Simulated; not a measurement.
Computed results, one entry a study.

### Simulated STM of Hf2CF2 MXene, 2 layers, AB

The cell holds 10 atoms: 4 F, 4 Hf and 2 C. Cell: a = 3.204 Å, b = 3.204 Å, c = 29.870 Å, α = 90.0°, β = 90.0°, γ = 120.0°. Vacuum lies along c.

```
method                                                                : plane-wave DFT, LDA, built-in PAW; Tersoff-Hamann images (and 3 further levels or steps)
program                                                               : unnamed code
settings of one run                                                   : cutoff 600 eV, 24×24×1 k-mesh, Fermi-Dirac occupations, smearing width 0.05 eV, surface Hf2CF2 MXene, 2 layers, AB, biases (-1, -1.5, -2.5, 1, 1.5, 2.5) V, heights (2.5, 4) Å
cost                                                                  : 6 runs, 9.2 min in all on 4 threads of Arm Neoverse V2, shared host (the runs of this entry)
notes                                                                 : The program’s warnings: xc potential rough in thin density. The main runs have no spin polarisation; a magnetic state could lie lower and would change these results. Spin-orbit coupling is left out, which matters for the bands of elements this heavy. The MXene’s terminations sit over the metal atoms of its far layer; the site over carbon or nitrogen, which some compounds prefer, was not run.
work function                                                         : 3.74 eV
filled states, sample bias -1 V, setpoint the mean density at 2.5 Å   : corrugation 0.37 Å, highest over F
filled states, sample bias -1 V, setpoint the mean density at 4 Å     : corrugation 0.11 Å, highest over F
filled states, sample bias -1.5 V, setpoint the mean density at 2.5 Å : corrugation 0.41 Å, highest over F
filled states, sample bias -1.5 V, setpoint the mean density at 4 Å   : corrugation 0.13 Å, highest over F
filled states, sample bias -2.5 V, setpoint the mean density at 2.5 Å : corrugation 0.43 Å, highest over F
filled states, sample bias -2.5 V, setpoint the mean density at 4 Å   : corrugation 0.14 Å, highest over F
empty states, sample bias +1 V, setpoint the mean density at 2.5 Å    : corrugation 0.54 Å, highest over F
empty states, sample bias +1 V, setpoint the mean density at 4 Å      : corrugation 0.098 Å, highest over F
empty states, sample bias +1.5 V, setpoint the mean density at 2.5 Å  : corrugation 0.23 Å, highest over F
empty states, sample bias +1.5 V, setpoint the mean density at 4 Å    : corrugation 0.037 Å, highest over F
empty states, sample bias +2.5 V, setpoint the mean density at 2.5 Å  : corrugation 0.065 Å, highest over Hf
empty states, sample bias +2.5 V, setpoint the mean density at 4 Å    : corrugation 0.0058 Å, too flat to name a site
```

The bright spots lie over F in the filled states and over F or, by bias and height, over Hf in the empty states, with corrugations from 0.0058 to 0.54 Å. Between 3 and 5 Å the density falls as exp(−2κz) with κ from 0.78 to 1.26 Å⁻¹, so the current drops by a factor of 4.7 to 13 per ångström.

[Logs are printed without paths, hosts, clocks, repeated set-up lines and the standing remarks that a program may print on its own settings, such as how far it seeks lower states.]

[Hosts, paths, dates, database ids (printed as entryN), source tags and the programs' standing remarks are cut or masked in the printed files.]
